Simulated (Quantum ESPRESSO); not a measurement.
# Magnetic state of MnS from several starts

Does MnS prefer parallel or opposed moments, or none?

Method: PBE with U = 3.2 eV on Mn d (ortho-atomic projectors); plane waves with GBRV 1.5 PBE potentials, no spin-orbit coupling, in Quantum ESPRESSO 7.5.

The database entry behind the starting cell differs from later determinations by our own check (an axis about 0.2 % short against later determinations), so it need not match the best structure at ambient conditions.

## Step 1: The structure

The structure is cubic, space group Fm-3m (No. 225). The conventional cell has a = 5.209 Å, b = 5.209 Å, c = 5.209 Å, α = 90.00°, β = 90.00°, γ = 90.00°. Nearest to Mn lie 6 S at 2.60 Å. Nearest to S lie 6 Mn at 2.60 Å. Farther neighbours and most contacts between anions are not listed.

The cell comes from the Crystallography Open Database.

## Step 2: Start 1: ferro +

The signs are those of the starting moments on the seeded atoms, the atoms that are given a moment.

pw.in

```
&CONTROL
  calculation = 'scf'
  prefix = 'pwscf'
  outdir = './tmp'
  pseudo_dir = './pseudo'
  disk_io = 'nowf'
/
&SYSTEM
  ibrav = 0
  celldm(1) = 8
  nat = 2
  ntyp = 2
  ecutwfc = 40
  ecutrho = 280
  nbnd = 19
  occupations = 'smearing'
  smearing = 'fd'
  degauss = 0.00734986
  nspin = 2
  starting_magnetization(1) = 0.3
  starting_magnetization(2) = 0
/
&ELECTRONS
  conv_thr = 4d-09
  electron_maxstep = 150
  mixing_beta = 0.3
/
ATOMIC_SPECIES
Mn     54.9380 mn_pbe_v1.5.uspp.F.UPF
S      32.0600 s_pbe_v1.4.uspp.F.UPF
CELL_PARAMETERS alat
   0.0000000000000    0.6152239614485    0.6152239614485
   0.6152239614485    0.0000000000000    0.6152239614485
   0.6152239614485    0.6152239614485    0.0000000000000
ATOMIC_POSITIONS crystal
Mn      0.0000000000    0.0000000000    0.0000000000
S       0.5000000000    0.5000000000    0.5000000000
K_POINTS automatic
8 8 8 0 0 0
HUBBARD {ortho-atomic}
U Mn-3d 3.2000
```

Command:

```sh
$ OMP_NUM_THREADS=1 mpirun -n 2 pw.x -nk 2 -in pw.in > pw.out
```

Output:

```text
Program PWSCF v.7.5 starts

     Message from routine setup:
     using ibrav=0 with symmetry is DISCOURAGED, use correct ibrav instead

     K-points division:     npool     =       2
     Subspace diagonalization in iterative solution of the eigenvalue problem:

     G-vector sticks info
     --------------------
     sticks:   dense  smooth     PW     G-vecs:    dense   smooth      PW
     Sum         931     535    163                18883     8099    1459

     Using Slab Decomposition

     bravais-lattice index     =            0
     lattice parameter (alat)  =       8.0000  a.u.
     unit-cell volume          =     238.4513 (a.u.)^3
     number of atoms/cell      =            2
     number of atomic types    =            2
     number of electrons       =        21.00
     number of Kohn-Sham states=           19
     kinetic-energy cutoff     =      40.0000  Ry
     charge density cutoff     =     280.0000  Ry
     scf convergence threshold =      4.0E-09
     mixing beta               =       0.3000
     number of iterations used =            8  plain     mixing
     Exchange-correlation=  SLA  PW   PBX  PBC
                           (   1   4   3   4   0   0   0)
     Hubbard projectors: ortho-atomic
     Hubbard parameters of DFT+U (Dudarev formulation) in eV:
     U(Mn-3d) =  3.2000

     Internal variables: lda_plus_u =T, lda_plus_u_kind = 0

     Internal variables: orbital_resolved =F, hub_pot_fix =F, apply_U = F

     celldm(1)=   8.000000  celldm(2)=   0.000000  celldm(3)=   0.000000
     celldm(4)=   0.000000  celldm(5)=   0.000000  celldm(6)=   0.000000

     crystal axes: (cart. coord. in units of alat)
               a(1) = (   0.000000   0.615224   0.615224 )
               a(2) = (   0.615224   0.000000   0.615224 )
               a(3) = (   0.615224   0.615224   0.000000 )

     reciprocal axes: (cart. coord. in units 2 pi/alat)
               b(1) = ( -0.812712  0.812712  0.812712 )
               b(2) = (  0.812712 -0.812712  0.812712 )
               b(3) = (  0.812712  0.812712 -0.812712 )

     PseudoPot. # 1 for Mn read from file:
     mn_pbe_v1.5.uspp.F.UPF
     Pseudo is Ultrasoft + core correction, Zval = 15.0
     Generated by new atomic code, or converted to UPF format
     Using radial grid of  859 points,  6 beta functions with:
                l(1) =   0
                l(2) =   0
                l(3) =   1
                l(4) =   1
                l(5) =   2
                l(6) =   2
     Q(r) pseudized with  8 coefficients,  rinner =    0.950   0.950   0.950
                                                       0.950   0.950

     PseudoPot. # 2 for S  read from file:
     s_pbe_v1.4.uspp.F.UPF
     Pseudo is Ultrasoft + core correction, Zval =  6.0
     Generated by new atomic code, or converted to UPF format
     Using radial grid of  907 points,  6 beta functions with:
                l(1) =   0
                l(2) =   0
                l(3) =   1
                l(4) =   1
                l(5) =   2
                l(6) =   2
     Q(r) pseudized with  8 coefficients,  rinner =    1.300   1.300   1.300
                                                       1.300   1.300

     atomic species   valence    mass     pseudopotential
     Mn               15.00    54.93800     Mn( 1.00)
     S                 6.00    32.06000     S ( 1.00)

     Starting magnetic structure
     atomic species   magnetization
     Mn              0.300
     S               0.000

     48 Sym. Ops., with inversion, found

   Cartesian axes

     site n.     atom                  positions (alat units)
         1        Mn     tau(   1) = (   0.0000000   0.0000000   0.0000000  )
         2        S      tau(   2) = (   0.6152240   0.6152240   0.6152240  )

     number of k points=    29  Fermi-Dirac smearing, width (Ry)=  0.0073
                       cart. coord. in units 2pi/alat
        k(    1) = (   0.0000000   0.0000000   0.0000000), wk =   0.0019531
        k(    2) = (   0.1015890   0.1015890  -0.1015890), wk =   0.0156250
        k(    3) = (   0.2031780   0.2031780  -0.2031780), wk =   0.0156250
        k(    4) = (   0.3047671   0.3047671  -0.3047671), wk =   0.0156250
        k(    5) = (  -0.4063561  -0.4063561   0.4063561), wk =   0.0078125
        [... 24 further k-points ...]

     Dense  grid:    18883 G-vectors     FFT dimensions: (  40,  40,  40)

     Smooth grid:     8099 G-vectors     FFT dimensions: (  30,  30,  30)

     Check: negative core charge=   -0.000037
     Generating pointlists ...
     new r_m :   0.2538 (alat units)  2.0302 (a.u.) for type    1
     new r_m :   0.2538 (alat units)  2.0302 (a.u.) for type    2

     Initial potential from superposition of free atoms

     starting charge      20.4999, renormalised to      21.0000

     STARTING HUBBARD OCCUPATIONS:

     =================== HUBBARD OCCUPATIONS ===================
     ------------------------ ATOM    1 ------------------------
     Tr[ns(  1)] (up, down, total) =   5.00000  0.00000  5.00000
     Atomic magnetic moment for atom   1 =   5.00000
     [... lines left out ...]
     Number of occupied Hubbard levels =    5.0000

     Atomic wfc used for Hubbard projectors are orthogonalized

     Starting wfcs are   17 randomized atomic wfcs +    2 random wfcs

     Self-consistent Calculation

     iteration #  1     ecut=    40.00 Ry     beta= 0.30
     Davidson diagonalization with overlap
     ethr =  1.00E-02,  avg # of iterations =  6.1

     =================== HUBBARD OCCUPATIONS ===================
     ------------------------ ATOM    1 ------------------------
     Tr[ns(  1)] (up, down, total) =   4.84675  0.15078  4.99753
     Atomic magnetic moment for atom   1 =   4.69597
     [... lines left out ...]
     Number of occupied Hubbard levels =    4.9975

     total energy              =    -235.23636759 Ry
     estimated scf accuracy    <       0.49923348 Ry

     total magnetization       =     4.99 Bohr mag/cell
     absolute magnetization    =     4.99 Bohr mag/cell

     iteration #  2     ecut=    40.00 Ry     beta= 0.30
     Davidson diagonalization with overlap
     ethr =  2.38E-03,  avg # of iterations =  1.6

     total energy              =    -235.32581385 Ry
     estimated scf accuracy    <       0.02050502 Ry

     total magnetization       =     5.00 Bohr mag/cell
     absolute magnetization    =     5.00 Bohr mag/cell

     iteration #  3     ecut=    40.00 Ry     beta= 0.30
     Davidson diagonalization with overlap
     ethr =  9.76E-05,  avg # of iterations =  3.9

     negative rho (up, down):  0.000E+00 4.439E-04

     total energy              =    -235.33330866 Ry
     estimated scf accuracy    <       0.00886166 Ry

     total magnetization       =     5.00 Bohr mag/cell
     absolute magnetization    =     5.00 Bohr mag/cell

     [... further iterations left out ...]

     iteration #  8     ecut=    40.00 Ry     beta= 0.30
     Davidson diagonalization with overlap
     ethr =  1.53E-07,  avg # of iterations =  1.9

     negative rho (up, down):  0.000E+00 4.722E-04

     total energy              =    -235.33413719 Ry
     estimated scf accuracy    <       0.00000108 Ry

     total magnetization       =     5.00 Bohr mag/cell
     absolute magnetization    =     5.00 Bohr mag/cell

     iteration #  9     ecut=    40.00 Ry     beta= 0.30
     Davidson diagonalization with overlap
     ethr =  5.15E-09,  avg # of iterations =  2.4

     negative rho (up, down):  0.000E+00 4.717E-04

     total energy              =    -235.33413750 Ry
     estimated scf accuracy    <       0.00000005 Ry

     total magnetization       =     5.00 Bohr mag/cell
     absolute magnetization    =     5.00 Bohr mag/cell

     iteration # 10     ecut=    40.00 Ry     beta= 0.30
     Davidson diagonalization with overlap
     ethr =  2.41E-10,  avg # of iterations =  3.6

     negative rho (up, down):  0.000E+00 4.716E-04

     total energy              =    -235.33413756 Ry
     estimated scf accuracy    <          5.5E-09 Ry

     total magnetization       =     5.00 Bohr mag/cell
     absolute magnetization    =     5.00 Bohr mag/cell

     iteration # 11     ecut=    40.00 Ry     beta= 0.30
     Davidson diagonalization with overlap
     ethr =  2.60E-11,  avg # of iterations =  2.0

     negative rho (up, down):  0.000E+00 4.715E-04

     Magnetic moment per site  (integrated on atomic sphere of radius R)
     atom   1 (R=0.254)  charge= 13.1485  magn=  4.4834
     atom   2 (R=0.254)  charge=  4.7179  magn=  0.1322

     End of self-consistent calculation

     =================== HUBBARD OCCUPATIONS ===================
     ------------------------ ATOM    1 ------------------------
     Tr[ns(  1)] (up, down, total) =   4.96904  0.28453  5.25357
     Atomic magnetic moment for atom   1 =   4.68452
     [... lines left out ...]
     Number of occupied Hubbard levels =    5.2536

     [... lines left out ...]
     the Fermi energy is    10.5776 ev

!    total energy              =    -235.33413757 Ry
     estimated scf accuracy    <          2.1E-09 Ry
     smearing contrib. (-TS)   =      -0.00008694 Ry
     internal energy E=F+TS    =    -235.33405062 Ry

     The total energy is F=E-TS. E is the sum of the following terms:
     one-electron contribution =    -132.52393376 Ry
     hartree contribution      =      73.91682506 Ry
     xc contribution           =     -35.26783468 Ry
     ewald contribution        =    -141.49328211 Ry
     Hubbard energy            =       0.03417486 Ry

     total magnetization       =     5.00 Bohr mag/cell
     absolute magnetization    =     5.00 Bohr mag/cell

     convergence has been achieved in  11 iterations

=------------------------------------------------------------------------------=
   JOB DONE.
=------------------------------------------------------------------------------=
```

Run time: 24 s. Hardware: 2 MPI ranks of Arm Neoverse N1, shared host; peak memory 0.2 GiB; 47 s of CPU time.

Spin moment in the atom's sphere by atom:

```
atom  spin moment in the atom's sphere (μB)
 Mn1                                   4.48
  S2                                   0.13
```

Read from the output:

| Item | Value |
| --- | --- |
| smearing term TS | 0.001183 eV |
| magnetization | 4.998 μB |
| absolute magnetization | 4.998 μB |
| final state | ferromagnetic |

## Step 3: Start 2: antiferro q=(0,1/2,1/2) +−

The cell is doubled to 4 atoms to hold this order. The wavevector q is in fractions of the reciprocal vectors of the crystal's primitive cell, as the cells of these inputs are built from it; moments change sign between cells as cos(2π q·R).

pw.in

```
&CONTROL
  calculation = 'scf'
  prefix = 'pwscf'
  outdir = './tmp'
  pseudo_dir = './pseudo'
  disk_io = 'nowf'
/
&SYSTEM
  ibrav = 0
  celldm(1) = 8
  nat = 4
  ntyp = 3
  ecutwfc = 40
  ecutrho = 280
  nbnd = 30
  occupations = 'smearing'
  smearing = 'fd'
  degauss = 0.00734986
  nspin = 2
  starting_magnetization(1) = 0.3
  starting_magnetization(2) = -0.3
  starting_magnetization(3) = 0
/
&ELECTRONS
  conv_thr = 8d-09
  electron_maxstep = 150
  mixing_beta = 0.3
/
ATOMIC_SPECIES
Mn1    54.9380 mn_pbe_v1.5.uspp.F.UPF
Mn2    54.9380 mn_pbe_v1.5.uspp.F.UPF
S      32.0600 s_pbe_v1.4.uspp.F.UPF
CELL_PARAMETERS alat
   0.0000000000000    0.6152239614485    0.6152239614485
   1.2304479228970    0.0000000000000    1.2304479228970
   1.2304479228970    0.6152239614485    0.6152239614485
ATOMIC_POSITIONS crystal
Mn1     0.0000000000    0.0000000000    0.0000000000
Mn2     0.0000000000    0.5000000000    0.0000000000
S       0.5000000000    0.0000000000    0.5000000000
S       0.5000000000    0.5000000000    0.5000000000
K_POINTS automatic
8 4 8 0 0 0
HUBBARD {ortho-atomic}
U Mn1-3d 3.2000
U Mn2-3d 3.2000
```

Output:

```text
[banner, memory and clock lines left out]
Program PWSCF v.7.5 starts

     Message from routine setup:
     using ibrav=0 with symmetry is DISCOURAGED, use correct ibrav instead

     bravais-lattice index     =            0
     lattice parameter (alat)  =       8.0000  a.u.
     unit-cell volume          =     476.9026 (a.u.)^3
     number of atoms/cell      =            4
     number of atomic types    =            3
     number of electrons       =        42.00
     number of Kohn-Sham states=           30
     kinetic-energy cutoff     =      40.0000  Ry
     charge density cutoff     =     280.0000  Ry
     scf convergence threshold =      8.0E-09
     mixing beta               =       0.3000
     number of iterations used =            8  plain     mixing
     Exchange-correlation=  SLA  PW   PBX  PBC
                           (   1   4   3   4   0   0   0)
     Hubbard projectors: ortho-atomic
     Hubbard parameters of DFT+U (Dudarev formulation) in eV:
     U(Mn1-3d) =  3.2000
     U(Mn2-3d) =  3.2000

     Internal variables: lda_plus_u =T, lda_plus_u_kind = 0

     Internal variables: orbital_resolved =F, hub_pot_fix =F, apply_U = F

     celldm(1)=   8.000000  celldm(2)=   0.000000  celldm(3)=   0.000000
     celldm(4)=   0.000000  celldm(5)=   0.000000  celldm(6)=   0.000000

     crystal axes: (cart. coord. in units of alat)
               a(1) = (   0.000000   0.615224   0.615224 )
               a(2) = (   1.230448   0.000000   1.230448 )
               a(3) = (   1.230448   0.615224   0.615224 )

     reciprocal axes: (cart. coord. in units 2 pi/alat)
               b(1) = ( -0.812712  0.812712  0.812712 )
               b(2) = ( -0.000000 -0.812712  0.812712 )
               b(3) = (  0.812712  0.812712 -0.812712 )

     PseudoPot. # 1 for Mn read from file:
     mn_pbe_v1.5.uspp.F.UPF
     Pseudo is Ultrasoft + core correction, Zval = 15.0

     PseudoPot. # 2 for Mn read from file:
     mn_pbe_v1.5.uspp.F.UPF
     Pseudo is Ultrasoft + core correction, Zval = 15.0

     PseudoPot. # 3 for S  read from file:
     s_pbe_v1.4.uspp.F.UPF
     Pseudo is Ultrasoft + core correction, Zval =  6.0

     atomic species   valence    mass     pseudopotential
     Mn1              15.00    54.93800     Mn( 1.00)
     Mn2              15.00    54.93800     Mn( 1.00)
     S                 6.00    32.06000     S ( 1.00)

     Starting magnetic structure
     atomic species   magnetization
     Mn1             0.300
     Mn2            -0.300
     S               0.000

     16 Sym. Ops., with inversion, found

   Cartesian axes

     site n.     atom                  positions (alat units)
         1        Mn1    tau(   1) = (   0.0000000   0.0000000   0.0000000  )
         2        Mn2    tau(   2) = (   0.6152240   0.0000000   0.6152240  )
         3        S      tau(   3) = (   0.6152240   0.6152240   0.6152240  )
         4        S      tau(   4) = (   1.2304479   0.6152240   1.2304479  )

     number of k points=    39  Fermi-Dirac smearing, width (Ry)=  0.0073
                       cart. coord. in units 2pi/alat
        k(    1) = (   0.0000000   0.0000000   0.0000000), wk =   0.0039062
        k(    2) = (   0.1015890   0.1015890  -0.1015890), wk =   0.0312500
        k(    3) = (   0.2031780   0.2031780  -0.2031780), wk =   0.0312500
        k(    4) = (   0.3047671   0.3047671  -0.3047671), wk =   0.0312500
        k(    5) = (  -0.4063561  -0.4063561   0.4063561), wk =   0.0078125
        [... 34 further k-points ...]

     Dense  grid:    37729 G-vectors     FFT dimensions: (  40,  75,  72)

     Smooth grid:    16243 G-vectors     FFT dimensions: (  30,  60,  50)

     Check: negative core charge=   -0.000037
     Generating pointlists ...
     new r_m :   0.2538 (alat units)  2.0302 (a.u.) for type    1
     new r_m :   0.2538 (alat units)  2.0302 (a.u.) for type    2
     new r_m :   0.2538 (alat units)  2.0302 (a.u.) for type    3

     Initial potential from superposition of free atoms

     starting charge      40.9998, renormalised to      42.0000

     STARTING HUBBARD OCCUPATIONS:

     =================== HUBBARD OCCUPATIONS ===================
     ------------------------ ATOM    1 ------------------------
     Tr[ns(  1)] (up, down, total) =   5.00000  0.00000  5.00000
     Atomic magnetic moment for atom   1 =   5.00000
     [... lines left out ...]
     ------------------------ ATOM    2 ------------------------
     Tr[ns(  2)] (up, down, total) =   0.00000  5.00000  5.00000
     Atomic magnetic moment for atom   2 =  -5.00000
     [... lines left out ...]
     Number of occupied Hubbard levels =   10.0000

     Atomic wfc used for Hubbard projectors are orthogonalized

     Starting wfcs are   34 randomized atomic wfcs

     Self-consistent Calculation

     iteration #  1     ecut=    40.00 Ry     beta= 0.30
     Davidson diagonalization with overlap
     ethr =  1.00E-02,  avg # of iterations =  4.5

     =================== HUBBARD OCCUPATIONS ===================
     ------------------------ ATOM    1 ------------------------
     Tr[ns(  1)] (up, down, total) =   4.83986  0.16244  5.00229
     Atomic magnetic moment for atom   1 =   4.67742
     [... lines left out ...]
     ------------------------ ATOM    2 ------------------------
     Tr[ns(  2)] (up, down, total) =   0.16245  4.83977  5.00222
     Atomic magnetic moment for atom   2 =  -4.67731
     [... lines left out ...]
     Number of occupied Hubbard levels =   10.0045

     total energy              =    -470.47914803 Ry
     estimated scf accuracy    <       0.99361085 Ry

     total magnetization       =     0.00 Bohr mag/cell
     absolute magnetization    =     9.58 Bohr mag/cell

     iteration #  2     ecut=    40.00 Ry     beta= 0.30
     Davidson diagonalization with overlap
     ethr =  2.37E-03,  avg # of iterations =  2.1

     total energy              =    -470.64967498 Ry
     estimated scf accuracy    <       0.04713835 Ry

     total magnetization       =    -0.00 Bohr mag/cell
     absolute magnetization    =     9.64 Bohr mag/cell

     [... further iterations left out ...]

     iteration # 10     ecut=    40.00 Ry     beta= 0.30
     Davidson diagonalization with overlap
     ethr =  2.14E-09,  avg # of iterations =  1.3

     negative rho (up, down):  2.519E-04 4.258E-04

     total energy              =    -470.67216876 Ry
     estimated scf accuracy    <       0.00000070 Ry

     total magnetization       =     0.00 Bohr mag/cell
     absolute magnetization    =     9.67 Bohr mag/cell

     iteration # 11     ecut=    40.00 Ry     beta= 0.30
     Davidson diagonalization with overlap
     ethr =  1.66E-09,  avg # of iterations =  2.1

     negative rho (up, down):  2.517E-04 4.256E-04

     Magnetic moment per site  (integrated on atomic sphere of radius R)
     atom   1 (R=0.254)  charge= 13.1470  magn=  4.4568
     atom   2 (R=0.254)  charge= 13.1470  magn= -4.4568
     atom   3 (R=0.254)  charge=  4.7158  magn= -0.0422
     atom   4 (R=0.254)  charge=  4.7158  magn=  0.0422

     End of self-consistent calculation

     =================== HUBBARD OCCUPATIONS ===================
     ------------------------ ATOM    1 ------------------------
     Tr[ns(  1)] (up, down, total) =   4.96417  0.29481  5.25898
     Atomic magnetic moment for atom   1 =   4.66936
     [... lines left out ...]
     ------------------------ ATOM    2 ------------------------
     Tr[ns(  2)] (up, down, total) =   0.29481  4.96417  5.25898
     Atomic magnetic moment for atom   2 =  -4.66935
     [... lines left out ...]
     Number of occupied Hubbard levels =   10.5180

     [... lines left out ...]
     the Fermi energy is    10.6899 ev

!    total energy              =    -470.67216894 Ry
     estimated scf accuracy    <          1.5E-09 Ry
     smearing contrib. (-TS)   =      -0.00004024 Ry
     internal energy E=F+TS    =    -470.67212870 Ry

     The total energy is F=E-TS. E is the sum of the following terms:
     one-electron contribution =    -265.02699538 Ry
     hartree contribution      =     147.78997591 Ry
     xc contribution           =     -70.52015794 Ry
     ewald contribution        =    -282.98656422 Ry
     Hubbard energy            =       0.07161293 Ry

     total magnetization       =    -0.00 Bohr mag/cell
     absolute magnetization    =     9.67 Bohr mag/cell

     convergence has been achieved in  11 iterations
```

Wall time 2.6 min (2 MPI ranks); peak memory 0.39 GiB.

Spin moment in the atom's sphere by atom:

| atom | spin moment in the atom's sphere (μB) |
| --- | --- |
| Mn1 | 4.46 |
| Mn2 | -4.46 |
| S3 | -0.04 |
| S4 | 0.04 |

Numbers from this step:

```
smearing term TS       : 5.48e-4 eV
magnetization          : 0 μB
absolute magnetization : 9.665 μB
final state            : antiferromagnetic
```

(Part 1 of 2 ends here.)

[Logs and program files are shortened in this print: banners, set-up blocks, solver, clock and traceback lines can be left out without a mark of their own.]

[Logs are printed without paths, hosts, clocks, repeated set-up lines and the standing remarks that a program may print on its own settings, such as how far it seeks lower states.]

[Hosts, paths, dates, database ids (printed as entryN), source tags and the programs' standing remarks are cut or masked in the printed files.]

[Where a cell is said to come from a database of computed structures, the database is the Materials Project.]
